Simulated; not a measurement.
# From the built cell to a ladder of functionals: diamond-structure Si, supercell

Aim: a relaxed structure, and a measure of how much its gap and residual forces hang on the functional.

Calculated with an electronic-structure code; Kohn-Sham DFT, PBE, PAW set soft_1, plane waves; other functionals as single points.

**1. The structure**

The cell holds 64 atoms: 64 Si. Cell: a = 10.862 Å, b = 10.862 Å, c = 10.862 Å, α = 90.0°, β = 90.0°, γ = 90.0°. Diamond-structure Si (a = 5.431 A), 2 x 2 x 2 conventional cells; every coordinate displaced by a Gaussian of 0.05 A.

**2. The script**

ASE makes the structure inside the script; the seeds are typed, so the same atoms come back each time. Only Γ is sampled; the cell is 10.8 Å or more across in its periodic directions. Occupations are fixed because a gap is expected. The PAW files are read from a folder beside the script (unnamed code's set soft_1), and the density starts from superposed atoms. These files were made with PBE and serve the other functionals as an approximation. No cutoff is typed, so the potentials' recommended one is used (420 eV, 500 eV under r2SCAN). Relaxations have a force tolerance of 0.05 eV/Å and at most 150 steps, with the cell free. Other functionals then run as single points, where residual forces and pressure hint at how far their own minimum lies, scaled by the stiffness.

relax_and_compare.py reads:

```python
import time
import warnings
import numpy as np
from ase.build import bulk
from ase.neighborlist import neighbor_list
import dft as az

warnings.simplefilter("ignore", az.DeckWarning)
u = bulk('Si', 'diamond', a=5.431, cubic=True)
atoms = u.repeat([2, 2, 2])
atoms.rattle(0.05, seed=40009)
atoms.wrap()
bond_cut = {('Si', 'Si'): 2.83}  # longest bond (A)
print(f"{len(atoms)} atoms ({atoms.get_chemical_formula()}), volume {atoms.get_volume():.1f} A^3")

def setup(atoms):
    return (
        az.Crystal.from_ase(atoms)
        .calculation()
        .functional("pbe")
        .pseudopotentials("paw", paw={"folder": "./paw"}, xc_functional="pbe")
        .kpoints(1, 1, 1)
        .occupations("fixed")
    )

def relaxed(atoms):
    steps = []
    calc = setup(atoms).relax(force_tolerance=0.05, max_steps=150, cell=True).forces()
    keep = lambda event: steps.append(event["data"]) if event["event"] == "relax_step" and event["data"].get("accepted", True) else None
    try:
        az.Session.from_yaml(calc.to_yaml()).plan(threads=4).execute(on_event=keep)
    except az.NonConvergedError as error:
        print("relaxation stopped at the step limit:", str(error).split(". ")[0])
    final = atoms.copy()
    final.set_cell(steps[-1].get("cell_ang", atoms.cell))
    final.positions = steps[-1]["positions_ang"]
    print(f"{len(steps)} steps, energy change {steps[-1]['lagrangian_ev'] - steps[0]['lagrangian_ev']:+.3f} eV, largest force component {steps[-1]['allowed_force_max_ev_ang']:.3f} eV/A", flush=True)
    return final

def gap_of(report):
    e = np.concatenate(report["eigenvalues_ev"]); f = np.concatenate(report["occupations"])
    f = f / f.max()  # a half-filled level counts on both sides, so the gap is then zero
    return e[f > 0.3].max(), e[f < 0.7].min()

free = atoms.copy()
free.set_constraint()
before = setup(free).forces().band_table().stress().run(threads=4).report
start = time.time()
final = relaxed(atoms)
final.set_constraint()
print(f"relaxation took {time.time() - start:.0f} s; cell now", final.cell.cellpar().round(3))
after = setup(final).forces().band_table().stress().run(threads=4).report
print("              F (eV/atom)  largest force  gap (eV)  P (GPa)")
for name, r in (("as built", before), ("relaxed", after)):
    homo, lumo = gap_of(r)
    print(f"{name:12s} {r['free_energy_ev'] / len(atoms):12.5f} {np.linalg.norm(r['forces_ev_ang'], axis=1).max():14.3f} {max(lumo - homo, 0):9.3f} {np.trace(r['stress_gpa']) / 3:8.2f}")

def bonds(a):
    i, j, d = neighbor_list("ijd", a, bond_cut)
    pair = np.array(["-".join(sorted(p)) for p in zip(np.array(a.symbols)[i], np.array(a.symbols)[j])])
    return {str(p): (int((pair == p).sum() // 2), round(float(d[pair == p].mean()), 3), round(float(d[pair == p].std()), 3)) for p in sorted(set(pair))}

print("bonds as built (count, mean, spread):", bonds(atoms))
print("bonds relaxed:                       ", bonds(final))
print("other functionals on the relaxed geometry")
print("    functional  rms force (eV/A)  gap (eV)  P (GPa)  time (s)")
for xc, vdw in [("r2scan", None), ("revpbe", "d3bj"), ("pbe", "d4"), ("hse06", None)]:
    start = time.time()
    try:
        r = setup(final).functional(xc, dispersion=vdw or 'none').forces().band_table().stress().run(threads=4).report
    except az.DftError as error:
        print(xc, 'failed:', str(error)[:110])
        continue
    homo, lumo = gap_of(r)
    print(f"{xc + ('+' + vdw if vdw else ''):>14s} {np.sqrt(np.mean(np.square(r['forces_ev_ang']))):17.3f} {max(lumo - homo, 0):9.3f} {np.trace(r['stress_gpa']) / 3:8.2f} {time.time() - start:9.1f}", flush=True)
```

Launch:

```console
python relax_and_compare.py
```

Output:

```text
64 atoms (Si64), volume 1281.5 A^3
5 steps, energy change -3.428 eV, largest force component 0.001 eV/A
relaxation took 10 s; cell now [10.971 10.971 10.971 90.001 90.    89.999]
              F (eV/atom)  largest force  gap (eV)  P (GPa)
as built       -635.65420          3.330     0.445     3.42
relaxed        -635.70777          0.001     0.748     0.00
bonds as built (count, mean, spread): {'Si-Si': (128, 2.354, 0.068)}
bonds relaxed:                        {'Si-Si': (128, 2.375, 0.0)}
other functionals on the relaxed geometry
    functional  rms force (eV/A)  gap (eV)  P (GPa)  time (s)
        r2scan             0.001     0.943    -1.36      17.2
   revpbe+d3bj             0.000     0.800    -3.33       7.6
        pbe+d4             0.000     0.748    -2.42       7.9
         hse06             0.001     1.373    -1.63      98.7
```

It took 2.5 min on 4 threads of Intel Xeon 6975P-C (Granite Rapids), shared host; peak memory 3.1 GiB; 7 min of CPU time.

**3. What the run shows**

```csv
cell as run,before,after,change
a (Å),10.862,10.971,+1.0 %
b (Å),10.862,10.971,+1.0 %
c (Å),10.862,10.971,+1.0 %
volume (Å³/atom),20.02,20.63,+3.0 %
```

The atoms that moved most (Å, as changes of fractional coordinates times the final cell):

```
atom      dx      dy      dz  length
Si35   0.094   0.065  -0.114   0.161
Si20   0.129   0.093   0.015   0.160
Si56  -0.132  -0.033   0.026   0.139
Si37  -0.027  -0.009   0.131   0.134
Si34   0.037   0.079   0.099   0.132
Si31   0.003  -0.003  -0.132   0.132
Si14  -0.113   0.032   0.040   0.124
Si17  -0.053  -0.110   0.021   0.124
```

These labels count atoms from 1, where the script counts from 0.

**4. Results**

```yaml
energy_gained_by_relaxing: 53.6 meV/atom
largest_force: 3.3 → 0.0013 eV/Å
gap_on_the_mesh: 0.445 → 0.748 eV
pressure: 3.42 → 0.00 GPa
residual_force_on_the_relaxed_geometry: 4.3e-4 eV/Å (PBE+D4) to 5.3e-4 eV/Å (HSE06)
gap_under_the_other_functionals: 0.748 eV (PBE+D4) to 1.37 eV (HSE06)
pressure_under_the_other_functionals: -3.3 GPa (revpbe+D3(BJ)) to -1.4 GPa (r2SCAN), against 0.0 GPa for the relaxing one
```

What this shows: Relaxing lowers the energy by 53.6 meV/atom over 5 accepted steps, the start counted, which includes undoing the random displacements of the start. The cell grew by 3.0 % in volume. Mean bond lengths within the typed cutoffs (spread in brackets): Si-Si 2.354 (0.068) → 2.375 (0.000) Å. Relaxing widens the gap by 0.30 eV. The other functionals leave residual forces of 5.3e-4 eV/Å r.m.s. or less, well under the tolerance of the relaxation, so their own minima lie close in the atomic positions; where symmetry fixes the sites that holds for any functional. The other functionals move the gap by up to 0.63 eV, against 0.30 eV for the relaxation. Part of the relaxation's effect on the gap and on the spread of bonds only undoes the random displacements. Unless the band edges fold onto the sampled k-points, the gap at this level is narrower than the printed one, by up to an eV in wide bands, and a small gap may close. Local and semilocal functionals put gaps too low. The files' partial waves and projectors were made with PBE, which enters the differences between functionals, as does r2SCAN's higher cutoff. The hybrid runs on one k-point, and its convergence with cell size wasn't tested, so its results are rough. The k-sampling is coarse for a crystal this narrow and wasn't tested: pressures can be off by a GPa or more, gaps can be off by tenths of an eV or more and small forces by their own size; differences on the same mesh are the more reliable part, a hybrid's apart. The cell was relaxed on a coarse mesh, which biases the volume. Notices that the program raised in these runs, those on memory apart (the script silences some of them): near symmetry operation missed by atoms, stress exchange threshold loose and stress SCF threshold loose.

[Logs are printed without paths, hosts, clocks, repeated set-up lines and the standing remarks that a program may print on its own settings, such as how far it seeks lower states.]

[Hosts, paths, dates, database ids (printed as entryN), source tags and the programs' standing remarks are cut or masked in the printed files.]

[Scripts of this kind were picked in part by their result: those with far moves, changed bonds, near-zero gaps or large misses at database cells are mostly left out.]
